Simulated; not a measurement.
# Converging the field response of a Li2S (111) film, part 2 of 3

Aim: a convergence study of the equivalent conductor thickness of a Li2S (111) film, with the cost of each setting.

Plane-wave DFT, PBE, built-in PAW (the session's first sound run).

So far, equivalent conductor thickness p/(ε₀AE) (Å): step 2 (single point, setting first choice) 8.27; step 6 (run, box 26.3 Å (run 3)) 9.75; step 7 (single point, box 26.3 Å (run 2)) 8.46; step 8 (single point, box 26.3 Å (run 3)) 8.28; step 9 (single point, box 26.3 Å (run 4)) 8.27.

### 10. Single point, box 18.3 Å

The cell differs from the one that the last finished run ended in (c 26.256 → 18.256 Å).

The input, input.yaml:

```yaml
crystal:
  lattice:
    - [4.04465079, 0.0, 0.0]
    - [-2.02232539, 3.50277033, 0.0]
    - [0.0, 0.0, 18.2561088494]
  atoms:
    - { symbol: Li, position: [0.66666667, 0.33333333, 0.2738809262] }
    - { symbol: S, position: [0.33333333, 0.66666667, 0.3191047409] }
    - { symbol: Li, position: [0.0, 0.0, 0.3643285557] }
    - { symbol: Li, position: [0.33333333, 0.66666667, 0.4547761852] }
    - { symbol: S, position: [0.0, 0.0, 0.5] }
    - { symbol: Li, position: [0.66666667, 0.33333333, 0.5452238148] }
    - { symbol: Li, position: [0.0, 0.0, 0.6356714443] }
    - { symbol: S, position: [0.66666667, 0.33333333, 0.6808952591] }
    - { symbol: Li, position: [0.33333333, 0.66666667, 0.7261190738] }
kpoints:
  mp_grid: { grid: [6, 6, 1] }
hamiltonian:
  xc: pbe
scf:
  occupations: { method: fixed }
  convergence: { dr2_threshold: 1.0e-10 }
efield:
  axis: 3
  dipole_correction: true
  ramp_position: 0.97
  ramp_width: 0.06
  amplitude: 0.1
output:
  write_potential: true
  write_density: true
  volumetric_format: npy
```

Run with:

```bash
$ dft run input.yaml --threads 2 --pin off --max-ram 3072MiB --backend cpu --events-out ev --progress --plain --runs-dir out
```

Numbers of over 12 decimals in the logs are rounded to 6 here.

Output:

```text
[...]
Crystal: 9 atoms, lattice volume = 258.643 Å³
Basis set: ecut = 420 eV, 5101 PW (Γ)
Bands: 27, of which v1, the nominal top of the filled ones, is band 18 counted from 1 (17 counted from 0)
Symmetry: 6 space group operations
k-points: 7 of 36 (time reversal used)
[...]
k-point 0: bands = [... 14 lower, -0.7971, -0.7971, -0.5932, -0.5932, 2.2054, 2.7846, 3.8807, 4.7841, ... 5 higher]
  k-point 1: bands = [... 14 lower, -1.2215, -1.0093, -0.9431, -0.7436, 2.5278, 3.0402, 4.3617, 4.8246, ... 5 higher]
  k-point 2: bands = [... 14 lower, -1.5636, -1.3729, -1.0431, -1.0388, 3.2427, 3.6410, 4.0006, 4.7419, ... 5 higher]
  k-point 6: bands = [... 14 lower, -2.1054, -1.6102, -1.4793, -1.3355, 4.4345, 4.5999, 4.9465, 5.4218, ... 5 higher]
[key lines of the parts left out:]
SCF converged after 12 iterations
Free energy (F): -3945.859973 eV
Fermi energy:    -0.593203 eV
Dipole field:    D = 0.045220 V/Å  (p = 0.064636 e·Å, saw-weighted, corrected)
```

Elapsed: 3 s, on 2 threads of Arm Neoverse V2, shared host; peak memory 0.39 GiB; 5.8 s of CPU time.

The dipole corresponds to a conductor 8.255 Å thick, -0.14 % from the first choice, at 0.75 times its CPU time.

### 11. Single point, box 22.3 Å

The cell differs from the one that the last finished run ended in (c 18.256 → 22.256 Å).

input.yaml, the sections that differ from step 10:

```yaml
crystal:
  lattice:
    - [4.04465079, 0.0, 0.0]
    - [-2.02232539, 3.50277033, 0.0]
    - [0.0, 0.0, 22.2561088494]
  atoms:
    - { symbol: Li, position: [0.66666667, 0.33333333, 0.3145203884] }
    - { symbol: S, position: [0.33333333, 0.66666667, 0.3516163107] }
    - { symbol: Li, position: [0.0, 0.0, 0.3887122331] }
    - { symbol: Li, position: [0.33333333, 0.66666667, 0.4629040777] }
    - { symbol: S, position: [0.0, 0.0, 0.5] }
    - { symbol: Li, position: [0.66666667, 0.33333333, 0.5370959223] }
    - { symbol: Li, position: [0.0, 0.0, 0.6112877669] }
    - { symbol: S, position: [0.66666667, 0.33333333, 0.6483836893] }
    - { symbol: Li, position: [0.33333333, 0.66666667, 0.6854796116] }
# kpoints, hamiltonian, scf, efield, output: as in step 10
```

Output:

```text
[...]
Crystal: 9 atoms, lattice volume = 315.313 Å³
Basis set: ecut = 420 eV, 6171 PW (Γ)
Bands: 27, of which v1, the nominal top of the filled ones, is band 18 counted from 1 (17 counted from 0)
Symmetry: 6 space group operations
k-points: 7 of 36 (time reversal used)
[...]
k-point 0: bands = [... 14 lower, -1.4138, -1.4138, -1.2101, -1.2101, 1.6005, 2.0919, 2.9247, 3.7521, ... 5 higher]
  k-point 1: bands = [... 14 lower, -1.8385, -1.6260, -1.5601, -1.3606, 1.9111, 2.3784, 3.2982, 4.0585, ... 5 higher]
  k-point 2: bands = [... 14 lower, -2.1801, -1.9895, -1.6600, -1.6558, 2.6259, 2.9910, 3.4132, 4.0737, ... 5 higher]
  k-point 6: bands = [... 14 lower, -2.7222, -2.2275, -2.0958, -1.9521, 3.8185, 3.9854, 4.3350, 4.7893, ... 5 higher]
[key lines of the parts left out:]
SCF converged after 12 iterations
Free energy (F): -3945.860013 eV
Fermi energy:    -1.210105 eV
Dipole field:    D = 0.037149 V/Å  (p = 0.064733 e·Å, saw-weighted, corrected)
```

Elapsed: 3.8 s, on 2 threads; peak memory 0.43 GiB; 7.2 s of CPU time.

The dipole corresponds to a conductor 8.268 Å thick, +0.01 % from the first choice, at 0.93 times its CPU time.

### 12. Single point, box 34.3 Å

The cell differs from the one that the last finished run ended in (c 22.256 → 34.256 Å).

input.yaml, the sections that differ from step 11:

```yaml
crystal:
  lattice:
    - [4.04465079, 0.0, 0.0]
    - [-2.02232539, 3.50277033, 0.0]
    - [0.0, 0.0, 34.2561088494]
  atoms:
    - { symbol: Li, position: [0.66666667, 0.33333333, 0.379494357] }
    - { symbol: S, position: [0.33333333, 0.66666667, 0.4035954856] }
    - { symbol: Li, position: [0.0, 0.0, 0.4276966142] }
    - { symbol: Li, position: [0.33333333, 0.66666667, 0.4758988714] }
    - { symbol: S, position: [0.0, 0.0, 0.5] }
    - { symbol: Li, position: [0.66666667, 0.33333333, 0.5241011286] }
    - { symbol: Li, position: [0.0, 0.0, 0.5723033858] }
    - { symbol: S, position: [0.66666667, 0.33333333, 0.5964045144] }
    - { symbol: Li, position: [0.33333333, 0.66666667, 0.620505643] }
# kpoints, hamiltonian, scf, efield, output: as in step 11
```

Output:

```text
[...]
Crystal: 9 atoms, lattice volume = 485.323 Å³
Basis set: ecut = 420 eV, 9523 PW (Γ)
Bands: 27, of which v1, the nominal top of the filled ones, is band 18 counted from 1 (17 counted from 0)
Symmetry: 6 space group operations
k-points: 7 of 36 (time reversal used)
[...]
k-point 0: bands = [... 14 lower, -2.3990, -2.3990, -2.1952, -2.1952, 0.6078, 1.0959, 1.3961, 2.1535, ... 5 higher]
  k-point 1: bands = [... 14 lower, -2.8235, -2.6112, -2.5452, -2.3456, 0.9173, 1.3927, 1.7296, 2.5072, ... 5 higher]
  k-point 2: bands = [... 14 lower, -3.1654, -2.9747, -2.6451, -2.6408, 1.6387, 2.0020, 2.4295, 2.7340, ... 5 higher]
  k-point 6: bands = [... 14 lower, -3.7073, -3.2124, -3.0811, -2.9374, 2.8334, 3.0004, 3.3503, 3.8034, ... 5 higher]
[key lines of the parts left out:]
SCF converged after 12 iterations
Free energy (F): -3945.860239 eV
Fermi energy:    -2.195171 eV
Dipole field:    D = 0.024134 V/Å  (p = 0.064729 e·Å, saw-weighted, corrected)
```

Wall time 5.5 s (2 threads); peak memory 0.53 GiB.

The dipole corresponds to a conductor 8.267 Å thick, +0.00 % from the first choice, at 1.4 times its CPU time.

### 13. Run, box 26.3 Å (run 4)

input.yaml, the sections that differ from step 12:

```yaml
crystal:
  lattice:
    - [4.04465079, 0.0, 0.0]
    - [-2.02232539, 3.50277033, 0.0]
    - [0.0, 0.0, 26.2561088494]
  atoms:
    - { symbol: Li, position: [0.66666667, 0.33333333, 0.3427773724] }
    - { symbol: S, position: [0.33333333, 0.66666667, 0.3742218979] }
    - { symbol: Li, position: [0.0, 0.0, 0.4056664234] }
    - { symbol: Li, position: [0.33333333, 0.66666667, 0.4685554745] }
    - { symbol: S, position: [0.0, 0.0, 0.5] }
    - { symbol: Li, position: [0.66666667, 0.33333333, 0.5314445255] }
    - { symbol: Li, position: [0.0, 0.0, 0.5943335766] }
    - { symbol: S, position: [0.66666667, 0.33333333, 0.6257781021] }
    - { symbol: Li, position: [0.33333333, 0.66666667, 0.6572226276] }
efield:
  axis: 3
  dipole_correction: true
  ramp_position: 0.97
  ramp_width: 0.06
  amplitude: 0.005
# kpoints, hamiltonian, scf, output: as in step 12
```

Output:

```text
[...]
Crystal: 9 atoms, lattice volume = 371.983 Å³
Basis set: ecut = 420 eV, 7299 PW (Γ)
Bands: 27, of which v1, the nominal top of the filled ones, is band 18 counted from 1 (17 counted from 0)
Symmetry: 6 space group operations
k-points: 7 of 36 (time reversal used)
[...]
k-point 0: bands = [... 14 lower, -1.8437, -1.8437, -1.6537, -1.6537, 1.3457, 1.5041, 2.4597, 3.0376, ... 5 higher]
  k-point 1: bands = [... 14 lower, -2.2738, -2.0556, -1.9929, -1.8001, 1.6879, 1.7610, 2.8176, 3.3454, ... 5 higher]
  k-point 2: bands = [... 14 lower, -2.6044, -2.4192, -2.0943, -2.0926, 2.3227, 2.4696, 2.9915, 3.6399, ... 5 higher]
  k-point 6: bands = [... 14 lower, -3.1803, -2.6560, -2.4562, -2.4490, 3.4754, 3.4838, 3.9437, 4.3329, ... 5 higher]
[key lines of the parts left out:]
SCF converged after 12 iterations
Free energy (F): -3945.856937 eV
Fermi energy:    -1.653744 eV
Dipole field:    D = 0.001574 V/Å  (p = 0.003236 e·Å, saw-weighted, corrected)
```

Wall time 4.1 s (2 threads); peak memory 0.46 GiB.

The dipole corresponds to a conductor 8.267 Å thick, -0.00 % from the first choice, at 1.0 times its CPU time.

### 14. Run, box 26.3 Å (run 5)

input.yaml: that of step 13 with these lines changed.

```diff
@@ -27,3 +27,3 @@
   ramp_width: 0.06
-  amplitude: 0.005
+  amplitude: 0.03
 output:
```

Output:

```text
[...]
Crystal: 9 atoms, lattice volume = 371.983 Å³
Basis set: ecut = 420 eV, 7299 PW (Γ)
Bands: 27, of which v1, the nominal top of the filled ones, is band 18 counted from 1 (17 counted from 0)
Symmetry: 6 space group operations
k-points: 7 of 36 (time reversal used)
[...]
k-point 0: bands = [... 14 lower, -1.8435, -1.8435, -1.6524, -1.6524, 1.3192, 1.5284, 2.4290, 3.0615, ... 5 higher]
  k-point 1: bands = [... 14 lower, -2.2732, -2.0555, -1.9926, -1.7991, 1.6455, 1.8015, 2.7838, 3.3708, ... 5 higher]
  k-point 2: bands = [... 14 lower, -2.6048, -2.4191, -2.0937, -2.0919, 2.3059, 2.4833, 2.9914, 3.6344, ... 5 higher]
  k-point 6: bands = [... 14 lower, -3.1725, -2.6560, -2.4742, -2.4309, 3.4540, 3.5041, 3.9403, 4.3355, ... 5 higher]
[key lines of the parts left out:]
SCF converged after 12 iterations
Free energy (F): -3945.857220 eV
Fermi energy:    -1.652358 eV
Dipole field:    D = 0.009444 V/Å  (p = 0.019414 e·Å, saw-weighted, corrected)
```

Wall time 4 s (2 threads); peak memory 0.45 GiB; 7.8 s of CPU time.

The dipole corresponds to a conductor 8.266 Å thick, -0.02 % from the first choice, at 1.0 times its CPU time.

### 15. Single point, box 26.3 Å (run 5)

input.yaml: that of step 14 with these lines changed.

```diff
@@ -27,3 +27,3 @@
   ramp_width: 0.06
-  amplitude: 0.03
+  amplitude: 0.3
 output:
```

Output:

```text
[...]
Crystal: 9 atoms, lattice volume = 371.983 Å³
Basis set: ecut = 420 eV, 7299 PW (Γ)
Bands: 27, of which v1, the nominal top of the filled ones, is band 18 counted from 1 (17 counted from 0)
Symmetry: 6 space group operations
k-points: 7 of 36 (time reversal used)
[...]
k-point 0: bands = [... 14 lower, -1.8453, -1.8453, -1.5458, -1.5458, 0.5528, 1.2914, 2.0379, 2.7701, ... 5 higher]
  k-point 1: bands = [... 14 lower, -2.2140, -2.0551, -1.9552, -1.7146, 0.8675, 1.6136, 2.3506, 3.1369, ... 5 higher]
  k-point 2: bands = [... 14 lower, -2.6385, -2.4161, -2.0464, -2.0243, 1.7254, 2.4451, 2.7494, 3.1295, ... 5 higher]
  k-point 6: bands = [... 14 lower, -3.0950, -2.6594, -2.6555, -2.2392, 3.1742, 3.6731, 3.6941, 4.3507, ... 5 higher]
[key lines of the parts left out:]
SCF converged after 13 iterations
Free energy (F): -3945.886080 eV
Fermi energy:    -1.545766 eV
Dipole field:    D = 0.094640 V/Å  (p = 0.194553 e·Å, saw-weighted, corrected)
```

Wall time 4.3 s (2 threads); peak memory 0.46 GiB.

The dipole corresponds to a conductor 8.283 Å thick, +0.19 % from the first choice, at 1.1 times its CPU time.

### 16. Single point, box 26.3 Å (run 6)

input.yaml: that of step 15 with these lines changed.

```diff
@@ -21,3 +21,3 @@
   occupations: { method: fixed }
-  convergence: { dr2_threshold: 1.0e-10 }
+  convergence: { dr2_threshold: 0.0001 }
 efield:
@@ -27,3 +27,3 @@
   ramp_width: 0.06
-  amplitude: 0.3
+  amplitude: 0.1
 output:
```

Output:

```text
[...]
Crystal: 9 atoms, lattice volume = 371.983 Å³
Basis set: ecut = 420 eV, 7299 PW (Γ)
Bands: 27, of which v1, the nominal top of the filled ones, is band 18 counted from 1 (17 counted from 0)
Symmetry: 6 space group operations
k-points: 7 of 36 (time reversal used)
[...]
k-point 0: bands = [... 14 lower, -1.8420, -1.8420, -1.6391, -1.6391, 1.1700, 1.6565, 2.1992, 3.1178, ... 5 higher]
  k-point 1: bands = [... 14 lower, -2.2677, -2.0541, -1.9888, -1.7895, 1.4796, 1.9502, 2.5398, 3.4898, ... 5 higher]
  k-point 2: bands = [... 14 lower, -2.6084, -2.4175, -2.0888, -2.0846, 2.1977, 2.5585, 2.9881, 3.5048, ... 5 higher]
  k-point 6: bands = [... 14 lower, -3.1511, -2.6568, -2.5233, -2.3812, 3.3897, 3.5547, 3.9066, 4.3587, ... 5 higher]
[key lines of the parts left out:]
SCF converged after 7 iterations
Free energy (F): -3945.860161 eV
Fermi energy:    -1.639061 eV
Dipole field:    D = 0.031109 V/Å  (p = 0.063950 e·Å, saw-weighted, corrected)
```

Elapsed: 3.7 s, on 2 threads; peak memory 0.45 GiB; 7.2 s of CPU time.

The dipole corresponds to a conductor 8.168 Å thick, -1.20 % from the first choice, at 0.92 times its CPU time.

### 17. Run, box 26.3 Å (run 6)

input.yaml: that of step 16 with these lines changed.

```diff
@@ -21,3 +21,3 @@
   occupations: { method: fixed }
-  convergence: { dr2_threshold: 0.0001 }
+  convergence: { dr2_threshold: 1.0e-06 }
 efield:
```

Output:

```text
[...]
Crystal: 9 atoms, lattice volume = 371.983 Å³
Basis set: ecut = 420 eV, 7299 PW (Γ)
Bands: 27, of which v1, the nominal top of the filled ones, is band 18 counted from 1 (17 counted from 0)
Symmetry: 6 space group operations
k-points: 7 of 36 (time reversal used)
[...]
k-point 0: bands = [... 14 lower, -1.8422, -1.8422, -1.6384, -1.6384, 1.1674, 1.6566, 2.1978, 3.1180, ... 5 higher]
  k-point 1: bands = [... 14 lower, -2.2668, -2.0543, -1.9884, -1.7889, 1.4768, 1.9504, 2.5384, 3.4893, ... 5 higher]
  k-point 2: bands = [... 14 lower, -2.6085, -2.4179, -2.0883, -2.0841, 2.1963, 2.5596, 2.9888, 3.5036, ... 5 higher]
  k-point 6: bands = [... 14 lower, -3.1505, -2.6558, -2.5241, -2.3805, 3.3902, 3.5571, 3.9070, 4.3602, ... 5 higher]
[key lines of the parts left out:]
SCF converged after 9 iterations
Free energy (F): -3945.860165 eV
Fermi energy:    -1.638429 eV
Dipole field:    D = 0.031473 V/Å  (p = 0.064699 e·Å, saw-weighted, corrected)
```

The job ended after 4 s (2 threads; peak memory 0.45 GiB; 7.7 s of CPU time).

The dipole corresponds to a conductor 8.264 Å thick, -0.04 % from the first choice, at 0.99 times its CPU time.

### 18. Run, box 26.3 Å (run 7)

input.yaml: that of step 17 with these lines changed.

```diff
@@ -21,3 +21,3 @@
   occupations: { method: fixed }
-  convergence: { dr2_threshold: 1.0e-06 }
+  convergence: { dr2_threshold: 1.0e-08 }
 efield:
```

Output:

```text
[...]
Crystal: 9 atoms, lattice volume = 371.983 Å³
Basis set: ecut = 420 eV, 7299 PW (Γ)
Bands: 27, of which v1, the nominal top of the filled ones, is band 18 counted from 1 (17 counted from 0)
Symmetry: 6 space group operations
k-points: 7 of 36 (time reversal used)
[...]
k-point 0: bands = [... 14 lower, -1.8422, -1.8422, -1.6385, -1.6385, 1.1674, 1.6567, 2.1979, 3.1181, ... 5 higher]
  k-point 1: bands = [... 14 lower, -2.2669, -2.0544, -1.9885, -1.7890, 1.4769, 1.9505, 2.5385, 3.4895, ... 5 higher]
  k-point 2: bands = [... 14 lower, -2.6086, -2.4179, -2.0885, -2.0842, 2.1963, 2.5597, 2.9888, 3.5037, ... 5 higher]
  k-point 6: bands = [... 14 lower, -3.1506, -2.6560, -2.5243, -2.3805, 3.3901, 3.5571, 3.9070, 4.3603, ... 5 higher]
[key lines of the parts left out:]
SCF converged after 11 iterations
Free energy (F): -3945.860165 eV
Fermi energy:    -1.638514 eV
Dipole field:    D = 0.031487 V/Å  (p = 0.064729 e·Å, saw-weighted, corrected)
```

It took 4.2 s on 2 threads; peak memory 0.46 GiB.

The dipole corresponds to a conductor 8.267 Å thick, +0.00 % from the first choice, at 1.0 times its CPU time.

### 19. Single point, box 26.3 Å (run 7)

This step: plane-wave DFT, LDA, built-in PAW.

input.yaml: that of step 18 with these lines changed.

```diff
@@ -18,6 +18,6 @@
 hamiltonian:
-  xc: pbe
+  xc: lda
 scf:
   occupations: { method: fixed }
-  convergence: { dr2_threshold: 1.0e-08 }
+  convergence: { dr2_threshold: 1.0e-10 }
 efield:
```

Output:

```text
[...]
Crystal: 9 atoms, lattice volume = 371.983 Å³
Basis set: ecut = 420 eV, 7299 PW (Γ)
Bands: 27, of which v1, the nominal top of the filled ones, is band 18 counted from 1 (17 counted from 0)
Symmetry: 6 space group operations
k-points: 7 of 36 (time reversal used)
[...]
k-point 0: bands = [... 14 lower, -2.0490, -2.0490, -1.8381, -1.8381, 0.9999, 1.4611, 2.1643, 2.8421, ... 5 higher]
  k-point 1: bands = [... 14 lower, -2.4818, -2.2695, -2.1975, -1.9935, 1.3120, 1.7485, 2.5123, 3.2110, ... 5 higher]
  k-point 2: bands = [... 14 lower, -2.8310, -2.6443, -2.2980, -2.2974, 1.9317, 2.2715, 2.7054, 3.2954, ... 5 higher]
  k-point 6: bands = [... 14 lower, -3.3776, -2.8861, -2.7440, -2.6031, 3.0571, 3.2127, 3.5505, 4.0262, ... 5 higher]
[key lines of the parts left out:]
SCF converged after 12 iterations
Free energy (F): -3830.170852 eV
Fermi energy:    -1.838147 eV
Dipole field:    D = 0.031703 V/Å  (p = 0.065172 e·Å, saw-weighted, corrected)
```

The job ended after 4.1 s (2 threads; peak memory 0.46 GiB; 8 s of CPU time).

The dipole corresponds to a conductor 8.324 Å thick, +0.69 % from the first choice, at 1.0 times its CPU time.

(Part 2 of 3 ends here.)

[Logs are printed without paths, hosts, clocks, repeated set-up lines and the standing remarks that a program may print on its own settings, such as how far it seeks lower states.]

[Hosts, paths, dates, database ids (printed as entryN), source tags and the programs' standing remarks are cut or masked in the printed files.]

[Maps of the electrostatic potential energy from the program leave out the sawtooth potential of an applied field or a dipole correction, so their vacuum need not be flat; planar profiles and work functions include it.]
